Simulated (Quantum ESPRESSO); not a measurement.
**Strain and the band edges of NaMgI3 (invented, perovskite type)**

Aim: how do the band edges of NaMgI3 (invented, perovskite type) move and split under small strains? The cell was relaxed beforehand at this level; its volume lies 1.3 % under that of the starting entry.

Program: Quantum ESPRESSO 7.5. Level of theory: DFT PBE, scalar-relativistic, plane waves, GBRV ultrasoft pseudopotentials. Results are calculated unless marked as measured.

### Step 1. The structure

The structure is cubic, space group Pm-3m (No. 221). The conventional cell has a = 5.815 Å, b = 5.815 Å, c = 5.815 Å, α = 90.00°, β = 90.00°, γ = 90.00°. Nearest to Na lie 12 I at 4.11 Å. Nearest to Mg lie 6 I at 2.91 Å. Nearest to I lie 2 Mg at 2.91 Å. Farther neighbours and most contacts between anions are not listed.

### Step 2. Ground state

The self-consistent density of the unstrained cell, on which its band runs build.

Input file scf.in:

```
&control
   calculation = 'scf'
   prefix = 'x'
   outdir = './tmp'
   pseudo_dir = './pseudo'
   tprnfor = .true.
   tstress = .true.
/
&system
   ibrav = 0
   nat = 5
   ntyp = 3
   ecutwfc = 45.0
   ecutrho = 270.0
   occupations = 'fixed'
   nbnd = 22
/
&electrons
   conv_thr = 1.0d-12
   mixing_beta = 0.7
   electron_maxstep = 100
/
ATOMIC_SPECIES
 Na     22.9898  Na.upf
 Mg     24.3050  Mg.upf
 I     126.9045  I.upf
CELL_PARAMETERS angstrom
     5.815176115    0.000000000    0.000000000
     0.000000000    5.815176115    0.000000000
     0.000000000    0.000000000    5.815176115
ATOMIC_POSITIONS crystal
 Na     0.000000000   0.000000000   0.000000000
 Mg     0.500000000   0.500000000   0.500000000
 I      0.500000000   0.500000000   0.000000000
 I      0.500000000   0.000000000   0.500000000
 I      0.000000000   0.500000000   0.500000000
K_POINTS automatic
 4 4 4 0 0 0
```

Started as:

```
OMP_NUM_THREADS=1 mpirun -n 4 pw.x -nk 4 -in scf.in > scf.out
```

What it wrote:

```text
Program PWSCF v.7.5

     This program is part of the open-source Quantum ESPRESSO suite
     for quantum simulation of materials; please cite
         "P. Giannozzi et al., J. Phys.:Condens. Matter 21 395502 (2009);
         "P. Giannozzi et al., J. Phys.:Condens. Matter 29 465901 (2017);
         "P. Giannozzi et al., J. Chem. Phys. 152 154105 (2020);
     in publications or presentations arising from this work. More details at

     Message from routine setup:
[...]
Total force =     0.000000     Total SCF correction =     0.000000

     Computing stress (Cartesian axis) and pressure

          total   stress  (Ry/bohr**3)                   (kbar)     P=        0.00
[...]
0.00000000   0.00000002   0.00000000            0.00        0.00        0.00
   0.00000000   0.00000000   0.00000002            0.00        0.00        0.00

     Writing all to output data dir ./tmp/x.save/ :
     XML data file, charge density, pseudopotentials, collected wavefunctions

   JOB DONE.
[key lines of the parts left out:]
!    total energy              =    -417.96984212 Ry
convergence has been achieved in  11 iterations
```

Elapsed: 28 s, on 4 MPI ranks of Intel Xeon Platinum 8488C (Sapphire Rapids), shared host; peak memory 0.2 GiB.

Numbers from this step:

```yaml
free_energy: -5686.7694 eV
energy_per_atom: -1137.3539 eV
volume_per_atom: 39.33 Å³
pressure: 0 GPa
gap_on_the_ground_state_mesh: 1.179 eV
```

At this level the gap is 1.18 eV on the k-mesh of the self-consistent run, which can miss the band edges.

### Step 3. Effective masses

Central differences along 13 directions give the curvature at each extremum. Two step lengths are used, which the caption names.

Input file bands.in:

```
&control
  verbosity = 'high'
   calculation = 'bands'
   prefix = 'x'
   outdir = './tmp'
   pseudo_dir = './pseudo'
/
&system
  nbnd = 31
   ibrav = 0
   nat = 5
   ntyp = 3
   ecutwfc = 45.0
   ecutrho = 270.0
   occupations = 'fixed'
/
&electrons
  diago_full_acc = .true.
  diago_thr_init = 1.0d-9
   conv_thr = 1.0d-12
   mixing_beta = 0.7
   electron_maxstep = 100
/
ATOMIC_SPECIES
 Na     22.9898  Na.upf
 Mg     24.3050  Mg.upf
 I     126.9045  I.upf
CELL_PARAMETERS angstrom
     5.815176115    0.000000000    0.000000000
     0.000000000    5.815176115    0.000000000
     0.000000000    0.000000000    5.815176115
ATOMIC_POSITIONS crystal
 Na     0.000000000   0.000000000   0.000000000
 Mg     0.500000000   0.500000000   0.500000000
 I      0.500000000   0.500000000   0.000000000
 I      0.500000000   0.000000000   0.500000000
 I      0.000000000   0.500000000   0.500000000
K_POINTS crystal
 159
   0.000000000  0.000000000  0.000000000 1
   0.007404112  0.000000000  0.000000000 1
   0.000000000  0.007404112  0.000000000 1
   0.000000000  0.000000000  0.007404112 1
   0.005235498  0.005235498  0.000000000 1
   0.005235498 -0.005235498  0.000000000 1
   0.005235498  0.000000000  0.005235498 1
   0.005235498  0.000000000 -0.005235498 1
      [... 151 more points cut here ...]
```

Started as:

```
OMP_NUM_THREADS=1 mpirun -n 4 pw.x -nk 4 -in bands.in > bands.out
```

What it wrote:

```text
[banner, memory and clock lines left out]
Program PWSCF v.7.5

     Atomic positions and unit cell read from directory:
     ./tmp/x.save/

     Message from routine setup:
     using ibrav=0 with symmetry is DISCOURAGED, use correct ibrav instead

     G-vector sticks info

     bravais-lattice index     =            0
     lattice parameter (alat)  =      10.9891  a.u.
     unit-cell volume          =    1327.0437 (a.u.)^3
     number of atoms/cell      =            5
     number of atomic types    =            3
     number of electrons       =        40.00
[...]
7.5821   7.8170   7.8177   9.8867   9.8868   9.8868  11.5228

          k = 0.0000 0.0000 0.0074 (  6763 PWs)   bands (ev):

[...]
7.5821   7.8170   7.8177   9.8867   9.8868   9.8868  11.5228

     [... levels at further points cut ...]
          k = 0.0160-0.0160-0.0160 (  6781 PWs)   bands (ev):

[...]
-9.7846  -8.9668  -8.9668  -0.9274  -0.9193  -0.9193   1.3468   1.3468
     1.3524   1.6366   1.6519   1.6519   3.3830   4.6125   7.5855   7.5891
     7.5891   7.8215   7.8215   9.8589   9.8876   9.8876  11.5172

     XML data file, pseudopotentials, collected wavefunctions
```

Run time: 2 min. Hardware: 4 MPI ranks; peak memory 0.15 GiB.

This step gave:

| Property | Result |
| --- | --- |
| gap | 1.179 eV |
| least direct gap at the extrema | 1.716 eV |

Principal masses from central differences at 0.008 and 0.03 1/Å; none where several bands meet, where no mass tensor could be fitted or where the gap at the point is too small for a parabola; 0.04 and 0.08 1/Å away from Γ, extrapolated to zero step, since the plane-wave count jumps with k. Band extrema:

```
      band  point   k1   k2   k3  valleys in the zone  degeneracy  E - E_VBM (eV)  direct gap there (eV)  m1 (m_e)  m2 (m_e)  m3 (m_e)  DOS mass of one valley (m_e)  conductivity mass (m_e)  non-parabolicity (1/eV)
conduction      Γ    0    0    0                    1           1           1.179                  1.716     0.234     0.234     0.234                         0.234                    0.234                        -
   valence      R  0.5  0.5  0.5                    1           3               0                  2.616         -         -         -                             -                        -                        -
   valence      Γ    0    0    0                    1           3         -0.5365                  1.716         -         -         -                             -                        -                        -
```

The refined gap is 1.179 eV, within a few meV of the value on the ground-state mesh. The valence top is threefold here, which spin–orbit coupling would split.

### Step 4. Ground state of the strained cell: uniform, +1 %

Uniform scaling of the cell gives the volume potentials and the stiffness against it.

The cell differs from the one that the last finished run ended in (a 5.815 → 5.873 Å, b 5.815 → 5.873 Å, c 5.815 → 5.873 Å).

scf.in: that of step 2 with these lines changed.

```diff
@@ -18,3 +18,3 @@
 &electrons
-   conv_thr = 1.0d-12
+   conv_thr = 1.0d-10
    mixing_beta = 0.7
@@ -27,5 +27,5 @@
 CELL_PARAMETERS angstrom
-     5.815176115    0.000000000    0.000000000
-     0.000000000    5.815176115    0.000000000
-     0.000000000    0.000000000    5.815176115
+     5.873327876    0.000000000    0.000000000
+     0.000000000    5.873327876    0.000000000
+     0.000000000    0.000000000    5.873327876
 ATOMIC_POSITIONS crystal
```

Started as:

```
OMP_NUM_THREADS=1 mpirun -n 4 pw.x -nk 4 -in scf.in > scf.out
```

What it wrote:

```text
[banner, memory and clock lines left out]
Program PWSCF v.7.5

     Message from routine setup:
     using ibrav=0 with symmetry is DISCOURAGED, use correct ibrav instead

     G-vector sticks info

     bravais-lattice index     =            0
     lattice parameter (alat)  =      11.0990  a.u.
     unit-cell volume          =    1367.2544 (a.u.)^3
     number of atoms/cell      =            5
     number of atomic types    =            3
     number of electrons       =        40.00
[...]
atom    5 type  3   force =     0.00000000    0.00000000    0.00000000

     Total force =     0.000000     Total SCF correction =     0.000000

     Computing stress (Cartesian axis) and pressure

          total   stress  (Ry/bohr**3)                   (kbar)     P=       -5.37
[...]
0.00000000  -0.00003650   0.00000000            0.00       -5.37        0.00
   0.00000000   0.00000000  -0.00003650            0.00        0.00       -5.37

     XML data file, charge density, pseudopotentials, collected wavefunctions
[key lines of the parts left out:]
!    total energy              =    -417.96910562 Ry
convergence has been achieved in  10 iterations
```

The job ended after 18 s (4 MPI ranks; peak memory 0.2 GiB; 73 s of CPU time).

The run ends at a pressure of -0.54 GPa.

### Step 5. Strained cell: uniform, +1 %

The levels at the band extrema in this cell.

Input file bands.in:

```
&control
  verbosity = 'high'
   calculation = 'bands'
   prefix = 'x'
   outdir = './tmp'
   pseudo_dir = './pseudo'
/
&system
  nbnd = 29
   ibrav = 0
   nat = 5
   ntyp = 3
   ecutwfc = 45.0
   ecutrho = 270.0
   occupations = 'fixed'
/
&electrons
  diago_full_acc = .true.
  diago_thr_init = 1.0d-9
   conv_thr = 1.0d-10
   mixing_beta = 0.7
   electron_maxstep = 100
/
ATOMIC_SPECIES
 Na     22.9898  Na.upf
 Mg     24.3050  Mg.upf
 I     126.9045  I.upf
CELL_PARAMETERS angstrom
     5.873327876    0.000000000    0.000000000
     0.000000000    5.873327876    0.000000000
     0.000000000    0.000000000    5.873327876
ATOMIC_POSITIONS crystal
 Na     0.000000000   0.000000000   0.000000000
 Mg     0.500000000   0.500000000   0.500000000
 I      0.500000000   0.500000000   0.000000000
 I      0.500000000   0.000000000   0.500000000
 I      0.000000000   0.500000000   0.500000000
K_POINTS crystal
 2
   0.000000000  0.000000000  0.000000000 1
   0.500000000  0.500000000  0.500000000 1
```

Started as:

```
OMP_NUM_THREADS=1 mpirun -n 4 pw.x -nk 4 -in bands.in > bands.out
```

What it wrote:

```text
[banner, memory and clock lines left out]
Program PWSCF v.7.5

     Atomic positions and unit cell read from directory:
     ./tmp/x.save/

     Message from routine setup:
     using ibrav=0 with symmetry is DISCOURAGED, use correct ibrav instead

     Message from routine divide_et_impera:
     suboptimal parallelization: some nodes have no k-points

     G-vector sticks info

     bravais-lattice index     =            0
     lattice parameter (alat)  =      11.0990  a.u.
     unit-cell volume          =    1367.2544 (a.u.)^3
     number of atoms/cell      =            5
[...]
-74.0877 -50.7100 -40.8478 -40.8478 -40.8478 -22.6080 -22.6080 -22.6080
    -9.9205  -9.1634  -9.1634  -1.0467  -1.0467  -1.0467   1.1471   1.1471
     1.1471   1.4261   1.4261   1.4261   3.0810   4.3502   7.3954   7.3954
     7.3954   7.6133   7.6133   9.5662   9.5662

          k = 0.5000 0.5000 0.5000 (  6872 PWs)   bands (ev):

   -74.0877 -50.7100 -40.8477 -40.8477 -40.8477 -22.6080 -22.6080 -22.6080
    -9.3977  -9.3977  -9.3977  -2.7404  -0.3443  -0.3443  -0.3443   0.9583
     0.9583   1.9408   1.9408   1.9408   4.6048   6.3431   6.3431   6.3431
     8.9677   9.2241   9.2241   9.2241   9.6491

     XML data file, pseudopotentials, collected wavefunctions
```

It took 4.4 s on 4 MPI ranks; peak memory 0.16 GiB; 16 s of CPU time.

From the highest filled level of the list; bands 1 to 20 are filled. Levels at the listed points:

```
 k1   k2   k3  band 18 (eV)  band 19 (eV)  band 20 (eV)  band 21 (eV)  band 22 (eV)  band 23 (eV)
  0    0    0       -0.5147       -0.5147       -0.5147          1.14         2.409         5.455
0.5  0.5  0.5             0             0             0         2.664         4.402         4.402
```

### Step 6. Ground state of the strained cell: uniform, -1 %

The same strain reversed: the difference of the two runs gives the linear term.

The cell differs from the one that the last finished run ended in (a 5.873 → 5.757 Å, b 5.873 → 5.757 Å, c 5.873 → 5.757 Å).

scf.in: that of step 4 with these lines changed.

```diff
@@ -27,5 +27,5 @@
 CELL_PARAMETERS angstrom
-     5.873327876    0.000000000    0.000000000
-     0.000000000    5.873327876    0.000000000
-     0.000000000    0.000000000    5.873327876
+     5.757024354    0.000000000    0.000000000
+     0.000000000    5.757024354    0.000000000
+     0.000000000    0.000000000    5.757024354
 ATOMIC_POSITIONS crystal
```

Started as:

```
OMP_NUM_THREADS=1 mpirun -n 4 pw.x -nk 4 -in scf.in > scf.out
```

What it wrote:

```text
[banner, memory and clock lines left out]
Program PWSCF v.7.5

     Message from routine setup:
     using ibrav=0 with symmetry is DISCOURAGED, use correct ibrav instead

     G-vector sticks info

     bravais-lattice index     =            0
     lattice parameter (alat)  =      10.8792  a.u.
     unit-cell volume          =    1287.6292 (a.u.)^3
     number of atoms/cell      =            5
     number of atomic types    =            3
     number of electrons       =        40.00
[...]
atom    5 type  3   force =     0.00000000    0.00000000    0.00000000

     Total force =     0.000000     Total SCF correction =     0.000000

     Computing stress (Cartesian axis) and pressure

          total   stress  (Ry/bohr**3)                   (kbar)     P=        6.21
[...]
0.00000000   0.00004222   0.00000000            0.00        6.21        0.00
   0.00000000   0.00000000   0.00004222            0.00        0.00        6.21

     XML data file, charge density, pseudopotentials, collected wavefunctions
[key lines of the parts left out:]
!    total energy              =    -417.96900515 Ry
convergence has been achieved in   9 iterations
```

It took 17 s on 4 MPI ranks; peak memory 0.19 GiB; 67 s of CPU time.

The run ends at a pressure of 0.62 GPa.

### Step 7. Strained cell: uniform, -1 %

bands.in: that of step 5 with these lines changed.

```diff
@@ -28,5 +28,5 @@
 CELL_PARAMETERS angstrom
-     5.873327876    0.000000000    0.000000000
-     0.000000000    5.873327876    0.000000000
-     0.000000000    0.000000000    5.873327876
+     5.757024354    0.000000000    0.000000000
+     0.000000000    5.757024354    0.000000000
+     0.000000000    0.000000000    5.757024354
 ATOMIC_POSITIONS crystal
```

Started as:

```
OMP_NUM_THREADS=1 mpirun -n 4 pw.x -nk 4 -in bands.in > bands.out
```

What it wrote:

```text
[banner, memory and clock lines left out]
Program PWSCF v.7.5

     Atomic positions and unit cell read from directory:
     ./tmp/x.save/

     Message from routine setup:
     using ibrav=0 with symmetry is DISCOURAGED, use correct ibrav instead

     Message from routine divide_et_impera:
     suboptimal parallelization: some nodes have no k-points

     G-vector sticks info

     bravais-lattice index     =            0
     lattice parameter (alat)  =      10.8792  a.u.
     unit-cell volume          =    1287.6292 (a.u.)^3
     number of atoms/cell      =            5
[...]
-73.4768 -50.1559 -40.2397 -40.2397 -40.2397 -22.0547 -22.0547 -22.0547
    -9.6470  -8.7597  -8.7597  -0.7946  -0.7946  -0.7946   1.5631   1.5631
     1.5631   1.8906   1.8906   1.8906   3.6598   4.8733   7.7747   7.7747
     7.7747   8.0289   8.0289  10.2212  10.2212

          k = 0.5000 0.5000 0.5000 (  6704 PWs)   bands (ev):

   -73.4769 -50.1559 -40.2397 -40.2397 -40.2397 -22.0548 -22.0548 -22.0548
    -9.0353  -9.0353  -9.0353  -2.5486  -0.0878  -0.0878  -0.0878   1.4081
     1.4081   2.4500   2.4500   2.4500   5.0119   6.9030   6.9030   6.9030
     9.8850   9.8850   9.8850   9.9585  10.2120

     XML data file, pseudopotentials, collected wavefunctions
```

It took 4.9 s on 4 MPI ranks; peak memory 0.15 GiB; 18 s of CPU time.

From the highest filled level of the list; bands 1 to 20 are filled. Levels at the listed points:

```
 k1   k2   k3  band 18 (eV)  band 19 (eV)  band 20 (eV)  band 21 (eV)  band 22 (eV)  band 23 (eV)
  0    0    0       -0.5594       -0.5594       -0.5594          1.21         2.423         5.325
0.5  0.5  0.5             0             0             0         2.562         4.453         4.453
```

### Step 8. Ground state of the strained cell: along z, +1 %

A stretch along z lowers the symmetry: it can split degenerate edges and shift valleys on the z axis against those on x and y.

The cell differs from the one that the last finished run ended in (a 5.757 → 5.815 Å, b 5.757 → 5.815 Å, c 5.757 → 5.873 Å).

scf.in: that of step 6 with these lines changed.

```diff
@@ -27,5 +27,5 @@
 CELL_PARAMETERS angstrom
-     5.757024354    0.000000000    0.000000000
-     0.000000000    5.757024354    0.000000000
-     0.000000000    0.000000000    5.757024354
+     5.815176115    0.000000000    0.000000000
+     0.000000000    5.815176115    0.000000000
+     0.000000000    0.000000000    5.873327876
 ATOMIC_POSITIONS crystal
```

Started as:

```
OMP_NUM_THREADS=1 mpirun -n 4 pw.x -nk 4 -in scf.in > scf.out
```

What it wrote:

```text
[banner, memory and clock lines left out]
Program PWSCF v.7.5

     Message from routine setup:
     using ibrav=0 with symmetry is DISCOURAGED, use correct ibrav instead

     G-vector sticks info

     bravais-lattice index     =            0
     lattice parameter (alat)  =      10.9891  a.u.
     unit-cell volume          =    1340.3141 (a.u.)^3
     number of atoms/cell      =            5
     number of atomic types    =            3
     number of electrons       =        40.00
[...]
atom    5 type  3   force =     0.00000000    0.00000000    0.00000000

     Total force =     0.000000     Total SCF correction =     0.000000

     Computing stress (Cartesian axis) and pressure

          total   stress  (Ry/bohr**3)                   (kbar)     P=       -1.84
[...]
0.00000000  -0.00000806   0.00000000            0.00       -1.19        0.00
   0.00000000   0.00000000  -0.00002143            0.00        0.00       -3.15

     XML data file, charge density, pseudopotentials, collected wavefunctions
[key lines of the parts left out:]
!    total energy              =    -417.96970640 Ry
convergence has been achieved in  10 iterations
```

Elapsed: 24 s, on 4 MPI ranks; peak memory 0.2 GiB.

The run ends at a pressure of -0.18 GPa.

### Step 9. Strained cell: along z, +1 %

bands.in: that of step 7 with these lines changed.

```diff
@@ -28,5 +28,5 @@
 CELL_PARAMETERS angstrom
-     5.757024354    0.000000000    0.000000000
-     0.000000000    5.757024354    0.000000000
-     0.000000000    0.000000000    5.757024354
+     5.815176115    0.000000000    0.000000000
+     0.000000000    5.815176115    0.000000000
+     0.000000000    0.000000000    5.873327876
 ATOMIC_POSITIONS crystal
```

Started as:

```
OMP_NUM_THREADS=1 mpirun -n 4 pw.x -nk 4 -in bands.in > bands.out
```

What it wrote:

```text
[banner, memory and clock lines left out]
Program PWSCF v.7.5

     Atomic positions and unit cell read from directory:
     ./tmp/x.save/

     Message from routine setup:
     using ibrav=0 with symmetry is DISCOURAGED, use correct ibrav instead

     Message from routine divide_et_impera:
     suboptimal parallelization: some nodes have no k-points

     G-vector sticks info

     bravais-lattice index     =            0
     lattice parameter (alat)  =      10.9891  a.u.
     unit-cell volume          =    1340.3141 (a.u.)^3
     number of atoms/cell      =            5
[...]
-73.8871 -50.5287 -40.6487 -40.6478 -40.6478 -22.4272 -22.4268 -22.4268
    -9.8317  -9.0360  -9.0291  -0.9711  -0.9711  -0.9538   1.2778   1.2838
     1.2838   1.5723   1.5723   1.5859   3.2731   4.5161   7.5109   7.5109
     7.5356   7.7417   7.7559   9.7521   9.7936

          k = 0.5000 0.5000 0.4950 (  6808 PWs)   bands (ev):

   -73.8871 -50.5287 -40.6487 -40.6477 -40.6477 -22.4272 -22.4268 -22.4268
    -9.2905  -9.2905  -9.2593  -2.6791  -0.2795  -0.2517  -0.2517   1.1026
     1.1053   2.0957   2.0957   2.1242   4.7383   6.4619   6.5569   6.5569
     9.2935   9.4384   9.4384   9.4424   9.8061

     XML data file, pseudopotentials, collected wavefunctions
```

The job ended after 6.4 s (4 MPI ranks; peak memory 0.15 GiB).

From the highest filled level of the list; bands 1 to 20 are filled. Levels at the listed points:

```
 k1   k2   k3  band 18 (eV)  band 19 (eV)  band 20 (eV)  band 21 (eV)  band 22 (eV)  band 23 (eV)
  0    0    0       -0.5519       -0.5519       -0.5383         1.149         2.392         5.387
0.5  0.5  0.5       -0.0285       -0.0285             0         2.614         4.338         4.433
```

(Part 1 of 2 ends here.)

[Launcher and loader lines and one remark on files are left out of these logs.]

[Logs are printed without paths, hosts, clocks, repeated set-up lines and the standing remarks that a program may print on its own settings, such as how far it seeks lower states.]

[Hosts, paths, dates, database ids (printed as entryN), source tags and the programs' standing remarks are cut or masked in the printed files.]
